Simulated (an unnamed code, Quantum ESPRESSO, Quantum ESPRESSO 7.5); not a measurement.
## 1T-MgF2, 2 layers, AA' stacking in an electric field

Wanted: polarisability and gap of 1T-MgF2, 2 layers, AA' stacking against a perpendicular field.

Program: Quantum ESPRESSO 7.5. Level of theory: plane-wave DFT, vdW-DF-cx, GBRV ultrasoft pseudopotentials made under PBE (geometry and cross-check by the unnamed code with PAW datasets; geometry under PBE-D3(BJ)). Results are calculated unless marked as measured.

## (1) Starting point

The cell holds 6 atoms: 4 F and 2 Mg. Its edges and angles: a = 3.100 Å, b = 3.100 Å, c = 23.878 Å, α = 90.0°, β = 90.0°, γ = 120.0°. It derives from MgF2. Vacuum lies along c.

This sheet is a model structure: its symmetry is held, and its stability is not tested here.

## (2) Relaxation with the unnamed code

A relaxation in the unnamed code fixes the structure of this slab for the runs on it.

Contents of input.yaml:

```yaml
crystal:
  lattice:
    - [3.1, 0.0, 0.0]
    - [-1.55, 2.6846787517, 0.0]
    - [0.0, 0.0, 23.877708764]
  atoms:
    - { symbol: F, position: [0.6666666667, 0.3333333333, 0.3559805542] }
    - { symbol: Mg, position: [0.0, 0.0, 0.3934392233] }
    - { symbol: F, position: [0.3333333333, 0.6666666667, 0.4308978924] }
    - { symbol: F, position: [0.6666666667, 0.3333333333, 0.5691021076] }
    - { symbol: Mg, position: [0.3333333333, 0.6666666667, 0.6065607767] }
    - { symbol: F, position: [0.0, 0.0, 0.6440194458] }
kpoints:
  mp_grid: { grid: [12, 12, 1] }
hamiltonian:
  xc: pbe
  dispersion: d3bj
scf:
  occupations: { method: fermi_dirac, width: 0.05 }
  convergence: { dr2_threshold: 1.0e-08 }
efield:
  axis: 3
  dipole_correction: true
  ramp_position: 0.97
  ramp_width: 0.04
relax:
  f_tol: 0.01
  cell: { fix: [c, alpha, beta] }
output:
  write_potential: true
  write_density: true
  volumetric_format: npy
```

On the command line:

```console
dft run input.yaml --threads 4 --pin off --max-ram 8192MiB --backend cpu --events-out ev --progress --plain --runs-dir out
```

Numbers of over 12 decimals in the logs are rounded to 6 here.

Output:

```text
Warning: relax.cell: scf.convergence.dr2_threshold = 1e-8 eV is looser than the 6e-10 eV advised for a relaxation that steers and ends on the stress (1e-10 eV for each atom of the cell: 6). What an SCF threshold leaves in a stress goes as its square root, and in the free energy as the threshold itself, and one threshold admits the most on a small cell: [figures from the program's tests cut] Set scf.convergence.dr2_threshold to 6e-10 eV or tighter. The threshold is an SCF's pass mark: one that does not reach it within its budget of iterations ends unconverged, or closes short of it on a stop that the run arms, and scf.convergence.dr2_threshold's page says what that costs each kind of run
Engine: dft, aarch64-unknown-linux-gnu
Pseudopotentials: kind: paw
Pseudopotential: F, paw, valence charge 7, recommended cutoff 420 eV (normal), F.paw
Pseudopotential: Mg, paw, valence charge 10, recommended cutoff 420 eV (normal), Mg.paw
Functional definition: PBE
  parameter kappa = 0.804
  parameter beta = 0.066725
  exchange = pbe_x(kappa = kappa, mu = beta*pi^2/3)
  correlation = pbe_c(beta = beta)
Crystal: 6 atoms, lattice volume = 198.722 Å³
Basis set: ecut = 420 eV, 3859 PW (Γ), exchange–correlation on 48×48×320 points (8 copies of the dense FFT grid, shifted against one another)
Bands: 30, of which v1, the nominal top of the filled ones, is band 24 counted from 1 (23 counted from 0)
Symmetry: 6 space group operations
Space group: P3m1 (ITA 156), of the structure as read, at distance tolerance 5.8e-5 Å
k-points: 19 of 144 (time reversal used)
Non-local potential: F, projectors of the file, l = 0: 2, l = 1: 2, l = 2: 1
Non-local potential: Mg, projectors of the file, l = 0: 3, l = 1: 2, l = 2: 1
PAW form: soft (Blöchl's): semilocal exchange-correlation on the pseudo side does not see the compensation charge
PAW one-centre angular grid: F, 110 points (default); XC on 64 Gauss nodes
PAW one-centre angular grid: Mg, 110 points (default); XC on 64 Gauss nodes
Initial density: superposition of atomic densities (neutral atoms: chi_scale 0, normalization atom), corrected by the library's trained network
Initial wavefunctions: pseudopotential atomic-orbital guess
Functional: x = pbe(κ = 0.804, μ = 0.219515), c = pbe(β = 0.066725)
SCF iter   1: F=—  HF=-7090.990923 eV  |F-HF|=—  |Δ(HF+E_count)|=         —  Δρ=9.10e-4  dr2=1.95e-3  ethr=1.77e-3  p=-0.001 e·Å  D=-1.13e-3 V/Å  ΔV_dip=0.03 eV  dr2_dipole=6.59e-7  V_vac-E_F(+/−)=5.58/5.55 eV  ⟨swp⟩=7.7  Hψ=2765  notcnv=0
efield: sawtooth ramp at fractional position 0.9700 (set: `efield.ramp_position`, or a place that a band, a saddle search or an elastic batch's reference lends), width 0.0400; the density the first Hamiltonian is built on has a dipole p = -0.001 e·Å; the dipole correction subtracts the counter field D = -1.13e-3 V/Å, which shifts the + side's vacuum level by +0.03 eV against the − side's; the planar-averaged density in the ramp window peaks in size at 1.5e-5 e/Å³
preconditioner: auto → none  [insulator: Δε(μ)=7.219 eV  Ē_g=17.575 eV  σ=0.050 eV  W_gap=1.00  n_scr=16 (ndim 8)  ℏωp=14.9 eV  f_vac=0.652  D(μ)=0.00/eV (n_scr^D=0)  ε∞_Penn≈1.7]
SCF iter   2: F=—  HF=-7090.994552 eV  |F-HF|=—  |Δ(HF+E_count)|=   3.63e-3  Δρ=6.90e-4  dr2=5.11e-4  ethr=4.07e-6  p=-0.001 e·Å  D=-5.78e-4 V/Å  ΔV_dip=0.01 eV  dr2_dipole=1.22e-11  V_vac-E_F(+/−)=5.71/5.70 eV  ⟨swp⟩=3.3  Hψ=1487  notcnv=0  defer=14
SCF iter   3: F=—  HF=-7090.994524 eV  |F-HF|=—  |Δ(HF+E_count)|=   2.77e-5  Δρ=2.68e-4  dr2=9.84e-5  ethr=1.06e-6  p=-0.001 e·Å  D=-5.74e-4 V/Å  ΔV_dip=0.01 eV  dr2_dipole=4.29e-8  V_vac-E_F(+/−)=5.77/5.76 eV  ⟨swp⟩=2.0  Hψ=840  notcnv=0  defer=14
SCF iter   4: F=—  HF=-7090.994898 eV  |F-HF|=—  |Δ(HF+E_count)|=   3.74e-4  Δρ=6.50e-5  dr2=7.21e-6  ethr=2.05e-7  p=-0.000 e·Å  D=-4.41e-4 V/Å  ΔV_dip=0.01 eV  dr2_dipole=2.20e-10  V_vac-E_F(+/−)=5.80/5.79 eV  ⟨swp⟩=2.0  Hψ=802  notcnv=0  defer=14
SCF iter   5: F=—  HF=-7090.994943 eV  |F-HF|=—  |Δ(HF+E_count)|=   4.55e-5  Δρ=1.44e-5  dr2=2.32e-7  ethr=1.50e-8  p=-0.000 e·Å  D=-4.23e-4 V/Å  ΔV_dip=0.01 eV  dr2_dipole=1.88e-9  V_vac-E_F(+/−)=5.81/5.80 eV  ⟨swp⟩=2.0  Hψ=856  notcnv=0  defer=23
SCF iter   6: F=—  HF=-7090.994944 eV  |F-HF|=—  |Δ(HF+E_count)|=   5.56e-7  Δρ=8.54e-6  dr2=8.83e-8  ethr=4.84e-10  p=-0.000 e·Å  D=-3.90e-4 V/Å  ΔV_dip=0.01 eV  dr2_dipole=8.41e-10  V_vac-E_F(+/−)=5.81/5.80 eV  ⟨swp⟩=2.7  Hψ=1057  notcnv=0  defer=23
SCF iter   7: F=-7090.994944 eV  HF=-7090.994944 eV  |F-HF|=8.25e-10  |Δ(HF+E_count)|=   2.63e-9  Δρ=1.98e-6  dr2=4.47e-9  ethr=2.08e-11  p=-0.000 e·Å  D=-4.00e-4 V/Å  ΔV_dip=0.01 eV  dr2_dipole=2.28e-11  V_vac-E_F(+/−)=5.81/5.80 eV  ⟨swp⟩=8.0  Hψ=3832  notcnv=0
SCF 1 converged in 7 iterations: F = -7090.994944 eV  dr2 = 4.47e-9
  greatest PAW one-centre occupation: 1.000 electrons in one spin orbital (limit 2), on the Mg atom at site 4 (counted from 0), in its partial waves of l = 0
relax step   1: F+E_penalty+E_count = -7090.99494402 eV  Δ(F+E_penalty+E_count) = +0.000e0 eV  max|allowed force component| = 5.482e-1 eV/Å  Δτ_max = 0.0000 Å  P = +1.007 GPa  Ω = 198.722 Å³  fix = [c, alpha, beta]  reactions: c +1.265 GPa  (7 SCF iters, accepted)
Crystal: 6 atoms, lattice volume = 196.535 Å³
Basis set: ecut = 420 eV, 3823 PW (Γ), exchange–correlation on 48×48×320 points (8 copies of the dense FFT grid, shifted against one another)
Initial density: handed on by an earlier stage of this run
Initial wavefunctions: those handed on with the density
iter 1 solved again at ethr=4.03e-4 eV; its pass at ethr=3.10e-3 eV (dr2=1.94e-1 eV) is discarded
SCF iter   1: F=—  HF=-7091.098446 eV  |F-HF|=—  |Δ(HF+E_count)|=         —  Δρ=1.16e-2  dr2=1.94e-1  ethr=4.03e-4  p=-0.000 e·Å  D=-4.03e-4 V/Å  ΔV_dip=0.01 eV  dr2_dipole=5.07e-7  V_vac-E_F(+/−)=5.90/5.89 eV  ⟨swp⟩=1.4  Hψ=3100  notcnv=0
efield: sawtooth ramp at fractional position 0.9700 (set: `efield.ramp_position`, or a place that a band, a saddle search or an elastic batch's reference lends), width 0.0400; the density the first Hamiltonian is built on has a dipole p = -0.000 e·Å; the dipole correction subtracts the counter field D = -4.03e-4 V/Å, which shifts the + side's vacuum level by +0.01 eV against the − side's; the planar-averaged density in the ramp window peaks in size at 4.6e-6 e/Å³
preconditioner: auto → none  [insulator: Δε(μ)=7.239 eV  Ē_g=17.774 eV  σ=0.050 eV  W_gap=1.00  n_scr=16 (ndim 8)  ℏωp=15.0 eV  f_vac=0.640  D(μ)=0.00/eV (n_scr^D=0)  ε∞_Penn≈1.7]
[...]
SCF 3 converged in 9 iterations: F = -7091.089013 eV  dr2 = 4.83e-10
relax step   3: F+E_penalty+E_count = -7091.08901257 eV  Δ(F+E_penalty+E_count) = -2.437e-2 eV  max|allowed force component| = 4.161e-2 eV/Å  Δτ_max = 0.1948 Å  P = +0.096 GPa  Ω = 196.870 Å³  energy of the carried Pulay correction = +2.761e-3 eV  fix = [c, alpha, beta]  reactions: c -0.180 GPa  (9 SCF iters, accepted)
[...]
relax step   4: F+E_penalty+E_count = -7091.08946018 eV  Δ(F+E_penalty+E_count) = -4.476e-4 eV  max|allowed force component| = 7.324e-2 eV/Å  Δτ_max = 0.0753 Å  P = +0.003 GPa  Ω = 198.004 Å³  energy of the carried Pulay correction = +1.067e-3 eV  fix = [c, alpha, beta]  reactions: c -0.107 GPa  (8 SCF iters, accepted)
[...]
relax step   5: F+E_penalty+E_count = -7091.08938713 eV  Δ(F+E_penalty+E_count) = +7.306e-5 eV  max|allowed force component| = 2.061e-2 eV/Å  Δτ_max = 0.0206 Å  P = -0.017 GPa  Ω = 198.780 Å³  energy of the carried Pulay correction = -8.564e-5 eV  fix = [c, alpha, beta]  reactions: c -0.012 GPa  (7 SCF iters, accepted)
[...]
relax step   6: F+E_penalty+E_count = -7091.08959609 eV  Δ(F+E_penalty+E_count) = -2.090e-4 eV  max|allowed force component| = 2.808e-3 eV/Å  Δτ_max = 0.0035 Å  P = -0.002 GPa  Ω = 198.661 Å³  energy of the carried Pulay correction = +9.105e-5 eV  fix = [c, alpha, beta]  reactions: c -0.010 GPa  (6 SCF iters, accepted)
Initial wavefunctions: pseudopotential atomic-orbital guess (no wavefunctions were taken with the density)
iter 1 solved again at ethr=3.11e-7 eV; its pass at ethr=3.10e-3 eV (dr2=1.49e-4 eV) is discarded
SCF iter   1: F=—  HF=-7091.089366 eV  |F-HF|=—  |Δ(HF+E_count)|=         —  Δρ=3.05e-6  dr2=2.86e-9  ethr=3.11e-7  p=-0.004 e·Å  D=-3.55e-3 V/Å  ΔV_dip=0.08 eV  dr2_dipole=8.51e-12  V_vac-E_F(+/−)=6.03/5.94 eV  ⟨swp⟩=4.3  Hψ=4738  notcnv=0
efield: sawtooth ramp at fractional position 0.9700 (set: `efield.ramp_position`, or a place that a band, a saddle search or an elastic batch's reference lends), width 0.0400; the density the first Hamiltonian is built on has a dipole p = -0.004 e·Å; the dipole correction subtracts the counter field D = -3.55e-3 V/Å, which shifts the + side's vacuum level by +0.08 eV against the − side's; the planar-averaged density in the ramp window peaks in size at 7.2e-7 e/Å³
eigensolver tolerance schedule: the retry pair's looser diagonalisation over-reported the residual by 52123.70 of it (diagonalisation noise at an unbounded share of the residual, at the tolerance the schedule requests for it); recorded, not acted on — ethr = c·dr2/N_el stays at c = 1.0e-1
preconditioner: auto → none  [insulator: Δε(μ)=7.161 eV  Ē_g=17.738 eV  σ=0.050 eV  W_gap=1.00  n_scr=16 (ndim 8)  ℏωp=14.9 eV  f_vac=0.647  D(μ)=0.00/eV (n_scr^D=0)  ε∞_Penn≈1.7]
SCF iter   2: F=—  HF=-7091.089469 eV  |F-HF|=—  |Δ(HF+E_count)|=   1.04e-4  Δρ=1.64e-6  dr2=1.44e-9  ethr=5.96e-12  p=-0.004 e·Å  D=-3.55e-3 V/Å  ΔV_dip=0.08 eV  dr2_dipole=3.05e-12  V_vac-E_F(+/−)=6.03/5.94 eV  ⟨swp⟩=16.7  Hψ=5163  notcnv=0
SCF iter   3: F=-7091.089469 eV  HF=-7091.089469 eV  |F-HF|=1.56e-10  |Δ(HF+E_count)|=  7.59e-10  Δρ=7.83e-7  dr2=2.59e-10  ethr=2.99e-12  p=-0.004 e·Å  D=-3.55e-3 V/Å  ΔV_dip=0.08 eV  dr2_dipole=1.13e-14  V_vac-E_F(+/−)=6.03/5.94 eV  ⟨swp⟩=6.0  Hψ=3341  notcnv=0
SCF 7 converged in 3 iterations: F = -7091.089469 eV  dr2 = 2.59e-10
relax step   7: F+E_penalty+E_count = -7091.08946929 eV  Δ(F+E_penalty+E_count) = +1.268e-4 eV  max|allowed force component| = 2.788e-3 eV/Å  Δτ_max = 0.0000 Å  P = -0.004 GPa  Ω = 198.661 Å³  fix = [c, alpha, beta]  reactions: c +0.001 GPa  stress off target by 6.30e-3 GPa on what of the cell is left free  SCF on the basis re-selected at this cell (its energy is not comparable with the rows above)  (3 SCF iters)
basis re-selected at this cell: Δ(F+E_penalty+E_count) = +1.268e-4 eV, ΔP = -0.002 GPa vs the last step (what re-selecting the basis moved, of the pressure what is left beyond the Pulay correction that the steps carried, after the strain that the cell walked since its last selection, with what the two solves' SCF thresholds leave and, on support functions, any second-order correction that the steps lacked; it is no m [...]
WARN: The output density's exchange-correlation potential varies sharply where the density is thin. Do not read a vacuum level from v_tot or v_xc, or from such a field of the output density. On a cell that repeats whose density bears no net charge and no dipole along the vacuum's axis use v_es (v_loc + v_h of the components); under efield.dipole_correction with no amplitude use v_es + v_field, which holds any externa [...]
SCF converged after 3 iterations
Free energy (F): -7091.089469 eV
Harris-Foulkes:  -7091.089469 eV  (|F-HF|=1.56e-10)
Internal energy: -7091.089469 eV  (E = F + TS)
E sigma→0 (E₀):  -7091.089469 eV
Fermi energy:    -2.058314 eV
Dipole field:    D = -0.003550 V/Å  (p = -0.003897 e·Å, saw-weighted, corrected)
Work function:   Φ+ = 6.0285 eV   Φ− = 5.9437 eV
Levels:          The Fermi level and band energies are counted from a zero that moves with the ramp; work functions are not
--- Per-component energies (eV) ---
  E_band       = -1201.041932
  E_kinetic    = 985.640634
  E_local      = -50030.456874  (includes V_loc(G=0)·N_el)
  E_nonlocal   = 483.341882
  E_hartree    = 24084.549667
  E_xc         = -380.469627
  E_vxc        = -488.152808  (∫ρ·V_xc dr)
  E_paw        = -1387.479933  (= ΣΔE_a)
  E_vpaw       = -320.563642  (= ΣTr[D̂ρ^β])
  E_aug_tail   = 0.008352  (compensation charges beyond the density's cutoff)
  E_efield     = 0.000007  (sawtooth field / dipole correction)
  E_vefield    = 0.040691  (∫n·V_field dr)
  E_ewald      = 19154.396277
  E_disp       = -0.619855  (pairwise vdW)
  E_smearing   = -0.000000  (= −TS)
  E_closure    = -0.000000  (closes the sum)
  Σ components = -7091.089469   (vs F -7091.089469, Δ=0.00e0)
--- Forces (eV/Å), atoms counted from 1 ---
  atom   1  F      0.00000000     0.00000000    -0.00198253
  atom   2  Mg     0.00000000     0.00000000     0.00159763
  atom   3  F      0.00000000    -0.00000000    -0.00053247
  atom   4  F     -0.00000000    -0.00000000     0.00134484
  atom   5  Mg     0.00000000     0.00000000    -0.00278788
  atom   6  F      0.00000000     0.00000000     0.00235995
  max |Σ_I F_I| component: 4.49e-7 eV/Å
--- Stress (GPa, compression-positive) ---
       -0.006297       0.000000      -0.000000
        0.000000      -0.006297       0.000000
       -0.000000       0.000000       0.001229
  P = ⅓ Tr σ = -0.0038 GPa (-0.038 kbar)
--- Band table (eV; the first three rows and the last of 19) ---
  k-point 0: bands = [... 20 lower, -6.2992, -6.2126, -6.2126, -5.8199, 1.4314, 2.1790, 3.3660, 4.0709, ... 2 higher]
  k-point 1: bands = [... 20 lower, -6.3126, -6.2240, -6.1842, -5.7747, 1.6804, 2.3855, 3.5079, 4.2188, ... 2 higher]
  k-point 2: bands = [... 20 lower, -6.3503, -6.2560, -6.0197, -5.7296, 2.3542, 2.9566, 3.9262, 4.6564, ... 2 higher]
  k-point 18: bands = [... 20 lower, -6.2397, -6.1566, -6.0706, -6.0135, 7.4750, 7.8318, 8.1733, 8.2141, ... 2 higher]
--- Relaxed structure (6 steps of the walk, 6 accepted, 1 SCFs on fresh bases) ---
  F+E_penalty+E_count = -7091.08946929 eV   max|allowed force component| = 2.788e-3 eV/Å   (the final SCF, on the basis selected at the relaxed cell)
  cell:  # Å, volume = 198.6610 Å³
    - [3.099521, 0, 0]
    - [-1.549761, 2.684264, 0]
    - [0, 0, 23.877708764]
  atoms:
    - { symbol: F, position: [0.666667, 0.333333, 0.370298] }
    - { symbol: Mg, position: [1.404789116279915e-17, 0, 0.409867] }
    - { symbol: F, position: [0.333333, 0.666667, 0.449123] }
    - { symbol: F, position: [0.666667, 0.333333, 0.550934] }
    - { symbol: Mg, position: [0.333333, 0.666667, 0.590100] }
    - { symbol: F, position: [-1.2263694195276422e-17, 0, 0.629678] }
```

Wall time 16 s (4 threads of Arm Neoverse V2, shared host); peak memory 0.55 GiB.

The steps of the relaxation:

| step | energy less that of the first step (eV) | largest force component (eV/Å) | pressure (GPa) | volume (Å³) |
| --- | --- | --- | --- | --- |
| 1 | 0.0000 | 0.5482 | 1.01 | 198.72 |
| 2 | -0.0697 | 0.2052 | 0.53 | 196.54 |
| 3 | -0.0941 | 0.0416 | 0.10 | 196.87 |
| 4 | -0.0945 | 0.0732 | 0.00 | 198.00 |
| 5 | -0.0944 | 0.0206 | -0.02 | 198.78 |
| 6 | -0.0947 | 0.0028 | 0.00 | 198.66 |
| 7* | -0.0945 | 0.0028 | 0.00 | 198.66 |

Relaxation steps marked * repeat the geometry before them on a plane-wave basis chosen anew for their cell, so energy and pressure can jump there.

| cell as run | before | after | change |
| --- | --- | --- | --- |
| a (Å) | 3.100 | 3.100 | -0.0 % |
| b (Å) | 3.100 | 3.100 | -0.0 % |

The atoms that moved most (Å, along periodic axes as changes of fractional coordinates times the final cell, across vacuum about the mean position):

```
atom     dx     dy      dz  length
  F3  0.000  0.000   0.435   0.435
  F4  0.000  0.000  -0.434   0.434
 Mg5  0.000  0.000  -0.393   0.393
 Mg2  0.000  0.000   0.392   0.392
  F6  0.000  0.000  -0.342   0.342
  F1  0.000  0.000   0.342   0.342
```

Final coordinates:

```cif
data_structure
_symmetry_space_group_name_H-M 'P 1'
_symmetry_Int_Tables_number 1
_cell_length_a 3.0995
_cell_length_b 3.0995
_cell_length_c 23.8777
_cell_angle_alpha 90.000
_cell_angle_beta 90.000
_cell_angle_gamma 120.000
_cell_volume 198.66
loop_
_atom_site_label
_atom_site_type_symbol
_atom_site_fract_x
_atom_site_fract_y
_atom_site_fract_z
_atom_site_occupancy
F1 F 0.66667 0.33333 0.37030 1
Mg2 Mg 0.00000 0.00000 0.40987 1
F3 F 0.33333 0.66667 0.44912 1
F4 F 0.66667 0.33333 0.55093 1
Mg5 Mg 0.33333 0.66667 0.59010 1
F6 F 0.00000 0.00000 0.62968 1
```

This step gave:

* free energy: -7091.0895 eV
* Fermi energy: -2.058 eV
* gap by band count: 7.161 eV
* symmetry operations: 6
* dipole along the normal: -0.003897 e·Å
* vacuum level at the upper face over a Fermi level inside the gap: 6.028 eV
* vacuum level at the lower face over a Fermi level inside the gap: 5.944 eV

(Part 1 of 6 ends here.)

[Logs are printed without paths, hosts, clocks, repeated set-up lines and the standing remarks that a program may print on its own settings, such as how far it seeks lower states.]

[Hosts, paths, dates, database ids (printed as entryN), source tags and the programs' standing remarks are cut or masked in the printed files.]

[Maps of the electrostatic potential energy from the unnamed code leave out the sawtooth potential of an applied field or a dipole correction, so their vacuum need not be flat; planar profiles and work functions include it.]
